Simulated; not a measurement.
## Moving the knobs of a GW run on Te2Mo (2H monolayer)

Aim: change settings of a G0W0 run on Te2Mo (2H monolayer) and see what moves.

Main program and level: unnamed code; G0W0 on PBE, plane waves, PAW.

In doubt: GW ran without a cut-off Coulomb interaction for the vacuum (step 4), so the values of those runs are not to be relied on.

### 1. The starting structure

The cell holds 3 atoms: 1 Mo and 2 Te. Cell: a = 3.555 Å, b = 3.555 Å, c = 30.400 Å, α = 90.0°, β = 90.0°, γ = 120.0°. Vacuum lies along c.

The structure was relaxed with PBE. The runs that relaxed it are not among those shown. Spin-orbit coupling is left out unless a step names it. The default PAW set here is soft_1. Its files were made with PBE. The Coulomb interaction is cut off across the vacuum.

### 2. The base run: 6×6×1 mesh, 405 empty bands, screening to 66 eV

G0W0 replaces the xc potential by the self-energy, built once from these orbitals. Only a window of levels is corrected, while the sums run over the empty bands that the input names.

The input, input.yaml:

```yaml
crystal:
  lattice:
    - [3.5551949043, 0.0, 0.0]
    - [-1.7775974521, 3.0788891025, 0.0]
    - [0.0, 0.0, 30.4]
  atoms:
    - { symbol: Mo, position: [0.3333333333, 0.6666666667, 0.5] }
    - { symbol: Te, position: [0.6666666667, 0.3333333333, 0.5594649961] }
    - { symbol: Te, position: [0.6666666667, 0.3333333333, 0.4405350039] }
  periodic: [true, true, false]
kpoints:
  mp_grid: { grid: [6, 6, 1] }
hamiltonian:
  xc: pbe
  pseudopotentials: { kind: paw, paw: { folder: "./paw" } }
scf:
  occupations: { method: fixed }
gw:
  n_empty_bands: 405
  ecut_chi: 66.0
  qp_bands: [v2, c2]
  qp_kpoints: band_edges
  screening: { model: contour_deformation }
```

The run is started by

```
$ dft run input.yaml --threads 3 --pin off --max-ram 92160MiB --backend cuda --events-out ev --progress --plain --runs-dir out --devices 1 --max-vram 13GiB
```

Numbers of over 12 decimals in the logs are rounded to 6 here.

What it wrote:

```text
GPUs: using 1 of 1 available (devices: 1).
Engine: dft, x86_64-unknown-linux-gnu
Pseudopotentials: kind: paw
Pseudopotential: Mo, paw, valence charge 14, recommended cutoff 420 eV (normal), <dir>
Pseudopotential: Te, paw, valence charge 16, recommended cutoff 420 eV (normal), <dir>
Functional definition: PBE
  parameter kappa = 0.804
  parameter beta = 0.066725
  exchange = pbe_x(kappa = kappa, mu = beta*pi^2/3)
  correlation = pbe_c(beta = beta)
device memory: the entry about to start is reckoned to put 2.9 GiB on a device that reports 69.5 GiB free (of which the cap on the GPU budget leaves the run 13.0 GiB)
GPU FFT provider: cuFFT
GPU libraries: cuBLAS 13.8.2, cuFFT 12.4.0, cuSOLVER 12.3.4
Crystal: 3 atoms, lattice volume = 332.760 Å³
Basis set: ecut = 420 eV, 6407 PW (Γ)
Bands: 28, of which v1, the nominal top of the filled ones, is band 23 counted from 1 (22 counted from 0)
Symmetry: 12 space group operations
Space group: P-6m2 (ITA 187), of the structure as read, at distance tolerance 6.9e-5 Å
k-points: 7 of 36 (time reversal used)
Non-local potential: Mo, projectors of the file, l = 0: 3, l = 1: 2, l = 2: 2, l = 3: 1
Non-local potential: Te, projectors of the file, l = 0: 2, l = 1: 2, l = 2: 2, l = 3: 1
PAW form: soft (Blöchl's): semilocal exchange-correlation on the pseudo side does not see the compensation charge
PAW one-centre angular grid: Mo, 590 points (default); XC on 64 Gauss nodes
PAW one-centre angular grid: Te, 590 points (default); XC on 64 Gauss nodes
Initial density: superposition of atomic densities (neutral atoms: chi_scale 0, normalization atom)
Initial wavefunctions: pseudopotential atomic-orbital guess
GPU buffer pool allocated for 124416 grid points (all kernels)
GPU transforms: local potential and band sums: pruned to the plane-wave sphere, on 24×24×216
Functional: x = pbe(κ = 0.804, μ = 0.219515), c = pbe(β = 0.066725)
SCF iter   1: F=—  HF=-18917.616973 eV  |F-HF|=—  |Δ(HF+E_count)|=         —  Δρ=2.40e-2  dr2=2.65e0  ethr=3.10e-3  ⟨swp⟩=7.3  Hψ=985  notcnv=0  defer=21
preconditioner: auto → Resta (q_TF=auto, 1.962 Å⁻¹)  ε∞=2.3  [insulator: Δε(μ)=1.106 eV  Ē_g=7.584 eV  n_scr=18 (ndim 8)  ℏωp=8.6 eV  f_vac=0.739  ε∞_Penn≈2.3  vacuum switching on, ρ_ref=4.2e-3 e/Å³]
SCF iter   2: F=—  HF=-18917.308952 eV  |F-HF|=—  |Δ(HF+E_count)|=   3.08e-1  Δρ=1.58e-2  dr2=3.10e0  ethr=3.10e-3  ⟨swp⟩=4.0  Hψ=479  notcnv=0  defer=19
SCF iter   3: F=—  HF=-18917.020473 eV  |F-HF|=—  |Δ(HF+E_count)|=   2.88e-1  Δρ=9.68e-3  dr2=5.02e-1  ethr=3.10e-3  ⟨swp⟩=4.0  Hψ=333  notcnv=0  defer=20
SCF iter   4: F=—  HF=-18916.959281 eV  |F-HF|=—  |Δ(HF+E_count)|=   6.12e-2  Δρ=3.83e-3  dr2=5.68e-2  ethr=1.09e-3  ⟨swp⟩=2.7  Hψ=306  notcnv=0  defer=21
[...]
G₀W₀ screening: q 1/7
[... further progress lines ...]
SCF converged after 10 iterations
Free energy (F): -18916.954653 eV
Harris-Foulkes:  -18916.954653 eV  (|F-HF|=5.42e-9)
Internal energy: -18916.954653 eV  (E = F + TS)
E sigma→0 (E₀):  -18916.954653 eV
Fermi energy:    -4.868548 eV
--- Per-component energies (eV) ---
  E_band       = -1360.266572
  E_kinetic    = 766.196371
  E_local      = -104852.168487  (includes V_loc(G=0)·N_el)
  E_nonlocal   = 282.394428
  E_hartree    = 51910.062357
  E_xc         = -420.260122
  E_vxc        = -422.434818  (∫ρ·V_xc dr)
  E_paw        = -12556.117815  (= ΣΔE_a)
  E_vpaw       = -954.374567  (= ΣTr[D̂ρ^β])
  E_aug_tail   = 0.000227  (compensation charges beyond the density's cutoff)
  E_ewald      = 45952.938387
  E_smearing   = -0.000000  (= −TS)
  E_closure    = -0.000000  (closes the sum)
  Σ components = -18916.954653   (vs F -18916.954653, Δ=0.00e0)
--- Band table (eV; the first three rows and the last of 7) ---
  k-point 0: bands = [... 19 lower, -6.5065, -5.7414, -5.7414, -5.3201, -1.8288 (-1.8288°), -1.8288 (-1.8288°), -1.5578, -1.5578, ... 1 higher]
  k-point 1: bands = [... 19 lower, -6.2119, -6.1746, -5.6895, -5.4117, -2.9211, -2.7116, -2.2269, -1.5689, ... 1 higher]
  k-point 2: bands = [... 19 lower, -6.8528, -6.3079, -5.8112, -5.5521, -3.3991, -3.1470, -2.2450, -1.2978, ... 1 higher]
  k-point 6: bands = [... 19 lower, -7.7804, -7.7752, -6.5922, -4.8685, -3.7930, -2.9893, -2.3711, -0.8665, ... 1 higher]
  ° read free of the cell's end (the report's vacuum.weakly_bound_levels)
--- G₀W₀: contour deformation, 7 samples at zero and on the imaginary axis and 2 off it, 36 q-points, 405 empty bands' worth ---
  eigenvalues of the whole cell's RPA ε∞ on this k-mesh (on a slab, of 1 + 4πα/V) = 1.1996, 5.4084, 5.4084; static W/v taken at q = 0 is 0.389835
  bands read: the sum over 428 bands ends inside a degenerate multiplet in 1 slot, whose members it reads at an even weight; the widest, k=0: bands 428 to 429 (counted from 1) at 1/2 each
  gw.qp_kpoints: band_edges: 7 of 7 stored k-points solved, in 1 pass; an edge of the gap read off the rows below is read off those points alone
    ik  band        ε_KS         Σx   Σc(E_QP)       V_xc       Z   E_QP_lin       E_QP  E_QP is
     0    22     -5.7414   -19.6387     1.0053   -18.7591  0.6940    -5.6163    -5.6157  root
     0    23     -5.3201   -17.8394     0.8118   -17.0519  0.6861    -5.2958    -5.2957  root
     0    24     -1.8288   -12.5412    -3.7601   -16.7715  0.6881    -1.3411    -1.3586  root
     0    25     -1.8288   -12.5412    -3.7601   -16.7715  0.6881    -1.3411    -1.3586  root
     1    22     -5.6895   -16.0750     1.3839   -14.3989  0.7166    -5.9858    -5.9817  root
     1    23     -5.4117   -18.2594     0.8658   -17.4432  0.6836    -5.3621    -5.3620  root
     1    24     -2.9211   -12.4284    -3.6738   -16.5644  0.6933    -2.4443    -2.4589  root
     1    25     -2.7116   -13.1600    -3.6881   -17.4275  0.7074    -2.1119    -2.1322  root
[...]
6    22     -6.5922   -18.2858     1.9783   -16.1489  0.6768    -6.7523    -6.7508  root
     6    23     -4.8685   -18.2859     0.2991   -18.1093  0.6847    -4.7466    -4.7461  root
     6    24     -3.7930   -15.2986    -3.6490   -19.5793  0.6796    -3.1391    -3.1614  root
     6    25     -2.9893   -12.8837    -3.7425   -17.1973  0.7030    -2.3992    -2.4182  root
```

It took 37 s on 1 × NVIDIA H100 80GB HBM3 (shared by 6 runs) with 3 threads of AMD EPYC 7R13 (Zen 3), shared host; peak memory 1.7 GiB; 26 s of CPU time.

Numbers from this step:

| Property | Result |
| --- | --- |
| bands summed | 428 |
| plane waves in the screening matrix | 419 |
| q-points in the mesh | 36 |
| G0W0 gap on the mesh | 1.585 eV |
| k of the valence top | 0.3333, 0.3333, 0 |
| k of the conduction bottom | 0.3333, 0.3333, 0 |
| starting gap on the mesh | 1.076 eV |
| Z at the valence top | 0.6847 |
| Z at the conduction bottom | 0.6796 |
| least direct G0W0 gap on the computed points | 1.585 eV |

The gap on the mesh goes from 1.08 eV to 1.58 eV, a correction of +0.51 eV. Between the two edge states, bare exchange in place of the xc potential would open the gap by 4.46 eV, and correlation takes back 3.95 eV.

### 3. Variant: taller cell

The cell differs from the one that the last finished run ended in (c 30.400 → 42.400 Å).

input.yaml, the sections that differ from step 2:

```yaml
crystal:
  lattice:
    - [3.5551949043, 0.0, 0.0]
    - [-1.7775974521, 3.0788891025, 0.0]
    - [0.0, 0.0, 42.4]
  atoms:
    - { symbol: Mo, position: [0.3333333333, 0.6666666667, 0.5] }
    - { symbol: Te, position: [0.6666666667, 0.3333333333, 0.5426352802] }
    - { symbol: Te, position: [0.6666666667, 0.3333333333, 0.4573647198] }
  periodic: [true, true, false]
gw:
  n_empty_bands: 565
  ecut_chi: 66.0
  qp_bands: [v2, c2]
  qp_kpoints: band_edges
  screening: { model: contour_deformation }
# kpoints, hamiltonian, scf: as in step 2
```

What it wrote:

```text
GPUs: using 1 of 1 available (devices: 1).
[...]
GPU FFT provider: cuFFT
GPU libraries: cuBLAS 13.8.2, cuFFT 12.4.0, cuSOLVER 12.3.4
Crystal: 3 atoms, lattice volume = 464.113 Å³
Basis set: ecut = 420 eV, 8955 PW (Γ)
Bands: 28, of which v1, the nominal top of the filled ones, is band 23 counted from 1 (22 counted from 0)
[... 1 set-up line as in the run before ...]
[...]
k-points: 7 of 36 (time reversal used)
[...]
GPU buffer pool allocated for 165888 grid points (all kernels)
[...]
SCF iter   1: F=—  HF=-18917.614394 eV  |F-HF|=—  |Δ(HF+E_count)|=         —  Δρ=2.03e-2  dr2=2.65e0  ethr=3.10e-3  ⟨swp⟩=7.6  Hψ=988  notcnv=0  defer=21
[...]
SCF iter   8: F=-18916.954666 eV  HF=-18916.954666 eV  |F-HF|=7.68e-9  |Δ(HF+E_count)|=   1.10e-6  Δρ=3.91e-6  dr2=5.81e-8  ethr=2.17e-10  ⟨swp⟩=21.0  Hψ=1397  notcnv=0
SCF 1 converged in 8 iterations: F = -18916.954666 eV  dr2 = 5.81e-8
[...]
NSCF: frozen V_eff on 7 k-points
[...]
G₀W₀ screening: q 1/7
[... further progress lines ...]
SCF converged after 8 iterations
Free energy (F): -18916.954666 eV
[...]
Internal energy: -18916.954666 eV  (E = F + TS)
E sigma→0 (E₀):  -18916.954666 eV
Fermi energy:    -4.868634 eV
[...]
--- Band table (eV; the first three rows and the last of 7) ---
  k-point 0: bands = [... 19 lower, -6.5066, -5.7414, -5.7414, -5.3201, -1.8289 (-1.8289°), -1.8289 (-1.8289°), -1.5579, -1.5579, ... 1 higher]
  k-point 1: bands = [... 19 lower, -6.2119, -6.1747, -5.6896, -5.4118, -2.9212, -2.7117, -2.2269, -1.5690, ... 1 higher]
  k-point 2: bands = [... 19 lower, -6.8529, -6.3080, -5.8112, -5.5522, -3.3992, -3.1471, -2.2451, -1.2979, ... 1 higher]
  k-point 6: bands = [... 19 lower, -7.7806, -7.7753, -6.5923, -4.8686, -3.7931, -2.9894, -2.3712, -0.8666, ... 1 higher]
  ° read free of the cell's end (the report's vacuum.weakly_bound_levels)
[...]
0    22     -5.7414   -19.6387     1.0026   -18.7591  0.6939    -5.6190    -5.6184  root
     0    23     -5.3201   -17.8394     0.8096   -17.0519  0.6861    -5.2980    -5.2980  root
     0    24     -1.8289   -12.5412    -3.7627   -16.7715  0.6881    -1.3439    -1.3612  root
     0    25     -1.8289   -12.5412    -3.7627   -16.7715  0.6881    -1.3439    -1.3612  root
     1    22     -5.6896   -16.0751     1.3815   -14.3990  0.7165    -5.9883    -5.9842  root
     1    23     -5.4118   -18.2594     0.8635   -17.4432  0.6836    -5.3645    -5.3644  root
     1    24     -2.9212   -12.4283    -3.6763   -16.5643  0.6932    -2.4470    -2.4615  root
     1    25     -2.7117   -13.1599    -3.6906   -17.4274  0.7074    -2.1146    -2.1348  root
[...]
6    22     -6.5923   -18.2859     1.9760   -16.1489  0.6768    -6.7549    -6.7533  root
     6    23     -4.8686   -18.2860     0.2961   -18.1093  0.6847    -4.7497    -4.7492  root
     6    24     -3.7931   -15.2987    -3.6514   -19.5793  0.6796    -3.1418    -3.1638  root
     6    25     -2.9894   -12.8837    -3.7447   -17.1973  0.7029    -2.4017    -2.4206  root
```

Run time: 82 s. Hardware: 1 × NVIDIA H100 80GB HBM3 (shared by 6 runs) with 3 threads; peak memory 2.3 GiB.

The G0W0 gap on the mesh is 1.585 eV.

Against the base:

| setting | base | variant |
| --- | --- | --- |
| empty bands | 405 | 565 |
| cell height (Å) | 30.4 | 42.4 |

| quantity | variant | base |
| --- | --- | --- |
| starting gap on the mesh | 1.076 | 1.076 |
| G0W0 gap on the mesh | 1.585 | 1.585 |
| least direct G0W0 gap on the computed points | 1.585 | 1.585 |
| Z at the valence top | 0.685 | 0.685 |
| Z at the conduction bottom | 0.680 | 0.680 |

### 4. Variant: repeated sheets, Coulomb interaction not cut

The cell differs from the one that the last finished run ended in (c 42.400 → 27.600 Å).

input.yaml, the sections that differ from step 3:

```yaml
crystal:
  lattice:
    - [3.5551949043, 0.0, 0.0]
    - [-1.7775974521, 3.0788891025, 0.0]
    - [0.0, 0.0, 27.6]
  atoms:
    - { symbol: Mo, position: [0.3333333333, 0.6666666667, 0.5] }
    - { symbol: Te, position: [0.6666666667, 0.3333333333, 0.5654976768] }
    - { symbol: Te, position: [0.6666666667, 0.3333333333, 0.4345023232] }
  periodic: [true, true, true]
gw:
  n_empty_bands: 367
  ecut_chi: 66.0
  qp_bands: [v2, c2]
  qp_kpoints: band_edges
  screening: { model: contour_deformation }
# kpoints, hamiltonian, scf: as in step 3
```

What it wrote:

```text
GPUs: using 1 of 1 available (devices: 1).
[...]
GPU FFT provider: cuFFT
GPU libraries: cuBLAS 13.8.2, cuFFT 12.4.0, cuSOLVER 12.3.4
Crystal: 3 atoms, lattice volume = 302.111 Å³
Basis set: ecut = 420 eV, 5823 PW (Γ)
Bands: 28, of which v1, the nominal top of the filled ones, is band 23 counted from 1 (22 counted from 0)
[... 1 set-up line as in the run before ...]
[...]
k-points: 7 of 36 (time reversal used)
[...]
GPU buffer pool allocated for 110592 grid points (all kernels)
[...]
SCF iter   1: F=—  HF=-18917.616777 eV  |F-HF|=—  |Δ(HF+E_count)|=         —  Δρ=2.52e-2  dr2=2.66e0  ethr=3.10e-3  ⟨swp⟩=5.9  Hψ=787  notcnv=0  defer=17
[...]
SCF iter   9: F=-18916.954655 eV  HF=-18916.954655 eV  |F-HF|=8.22e-10  |Δ(HF+E_count)|=   4.34e-7  Δρ=1.70e-6  dr2=5.27e-9  ethr=2.17e-10  ⟨swp⟩=13.1  Hψ=1044  notcnv=0
SCF 1 converged in 9 iterations: F = -18916.954655 eV  dr2 = 5.27e-9
[...]
G₀W₀ screening: q 1/7
[... further progress lines ...]
SCF converged after 9 iterations
Free energy (F): -18916.954655 eV
[...]
Internal energy: -18916.954655 eV  (E = F + TS)
E sigma→0 (E₀):  -18916.954655 eV
Fermi energy:    -0.609107 eV
[...]
--- Band table (eV; the first three rows and the last of 7) ---
  k-point 0: bands = [... 19 lower, -2.2470, -1.4819, -1.4819, -1.0606, 2.4306, 2.4306, 2.7016, 2.7016, ... 1 higher]
  k-point 1: bands = [... 19 lower, -1.9524, -1.9152, -1.4301, -1.1523, 1.3383, 1.5478, 2.0326, 2.6905, ... 1 higher]
  k-point 2: bands = [... 19 lower, -2.5933, -2.0484, -1.5517, -1.2927, 0.8603, 1.1124, 2.0145, 2.9616, ... 1 higher]
  k-point 6: bands = [... 19 lower, -3.5210, -3.5158, -2.3327, -0.6091, 0.4664, 1.2701, 1.8883, 3.3929, ... 1 higher]
[...]
0    22     -1.4819   -19.6535     1.0655   -18.7592  0.6954    -1.3118    -1.3108  root
     0    23     -1.0606   -17.8569     0.8703   -17.0519  0.6875    -0.9955    -0.9953  root
     0    24      2.4306   -12.5313    -3.7762   -16.7715  0.6895     2.9110     2.8946  root
     0    25      2.4306   -12.5313    -3.7762   -16.7715  0.6895     2.9110     2.8946  root
     1    22     -1.4301   -16.0977     1.4432   -14.3989  0.7181    -1.6885    -1.6856  root
     1    23     -1.1523   -18.2724     0.9227   -17.4432  0.6850    -1.0591    -1.0587  root
     1    24      1.3383   -12.4097    -3.6961   -16.5643  0.6947     1.8105     1.7968  root
     1    25      1.5478   -13.1487    -3.7049   -17.4274  0.7089     2.1403     2.1216  root
[...]
6    22     -2.3327   -18.3093     2.0365   -16.1489  0.6781    -2.4574    -2.4566  root
     6    23     -0.6091   -18.2972     0.3560   -18.1093  0.6861    -0.4418    -0.4409  root
     6    24      0.4664   -15.2959    -3.6606   -19.5793  0.6810     1.1094     1.0893  root
     6    25      1.2701   -12.8636    -3.7645   -17.1973  0.7044     1.8571     1.8394  root
```

Run time: 37 s. Hardware: 1 × NVIDIA H100 80GB HBM3 (shared by 6 runs) with 3 threads; peak memory 1.6 GiB; 48 s of CPU time.

Against the base:

| setting | base | variant |
| --- | --- | --- |
| empty bands | 405 | 367 |
| cell height (Å) | 30.4 | 27.6 |
| Coulomb cut-off | across the vacuum | none |

| quantity | variant | base |
| --- | --- | --- |
| starting gap on the mesh | 1.076 | 1.076 |
| G0W0 gap on the mesh | 1.530 | 1.585 |
| least direct G0W0 gap on the computed points | 1.530 | 1.585 |
| Z at the valence top | 0.686 | 0.685 |
| Z at the conduction bottom | 0.681 | 0.680 |

### 5. Summary of results

```json
{"base": "1.58 eV, 37 s", "taller cell": "1.59 eV, 82 s", "repeated sheets, Coulomb interaction not cut": "1.53 eV, 37 s"}
```

**Reading.** Taller cell: the gap moves by +0.001 eV and the time by a factor of 2.2. The variant differs from the base in empty bands and cell height together, so the change can't be laid to one of them. Repeated sheets, Coulomb interaction not cut: the gap moves by −0.05 eV; such settings are too crude to quote. The variant differs from the base in empty bands, cell height and Coulomb cut-off together, so the change can't be laid to one of them. All runs here use a coarse mesh and modest cutoffs; they test settings and are not final values. The mesh in the plane is coarse for a sheet; gap and any exciton binding can still move on denser ones. The many-body steps are scalar-relativistic: spin-orbit coupling is not in them.

[Paths, hosts, dates, memory and timing lines, banners, echoed tables and standing remarks are left out of the program output.]

[Logs are printed without paths, hosts, clocks, repeated set-up lines and the standing remarks that a program may print on its own settings, such as how far it seeks lower states.]

[Runs of the session that timed out or met a known fault of the program may be left out.]

[Cells called generated may have been cut or substituted from an entry of the Crystallography Open Database or the Materials Project.]

[Hosts, paths, dates, database ids (printed as entryN), source tags and the programs' standing remarks are cut or masked in the printed files.]
